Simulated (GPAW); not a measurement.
```
Ballistic transport through an In chain with an O atom bridging one bond, cheap 
1.0
     9.00000    0.00000    0.00000
     0.00000    9.00000    0.00000
     0.00000    0.00000   29.70000
In O
10 1
Direct
  0.50000 0.50000 0.04966
  0.50000 0.50000 0.14899
  0.50000 0.50000 0.24832
  0.50000 0.50000 0.34764
  0.50000 0.50000 0.44697
  0.50000 0.50000 0.55303
  0.50000 0.50000 0.65236
  0.50000 0.50000 0.75168
  0.50000 0.50000 0.85101
  0.50000 0.50000 0.95034
  0.62501 0.50000 0.50000
# method: GPAW LCAO, PAW setups; Landauer transmission from Green's functions with principal layers (ASE), zero bias (and 1 further level or step)
# program: GPAW 26.7.0
# settings of one run: DZP basis, PBE, grid spacing 0.18 Å, smearing width 0.1 eV, energies (-3, 3, 0.075) eV, broadening 0.0001 eV, 1×1×3 SCF mesh, 13 k-points along the leads, period 8.85 Å, temperature 77 K, bias (0.1, 0.2, 0.5, 1, 1.5, 2) V
# cost: 6 runs, 8 min in all on 1 thread of Arm Neoverse N1, shared host (the runs of this entry)
# notes: The geometry was built from estimated bond lengths and not relaxed, so the numbers describe this model structure. Spin-orbit coupling is left out, which matters for the heavy atoms here. The currents use the zero-bias T(E) throughout, which holds only while the bias is small against the distance to the nearest feature.
# conductance: 0.617 G₀
# transmission at the Fermi level, mean of the spins: 0.618
# thermopower: about 0 (under 1.5 μV/K)
```

[Logs are printed without paths, hosts, clocks, repeated set-up lines and the standing remarks that a program may print on its own settings, such as how far it seeks lower states.]

[Hosts, paths, dates, database ids (printed as entryN), source tags and the programs' standing remarks are cut or masked in the printed files.]
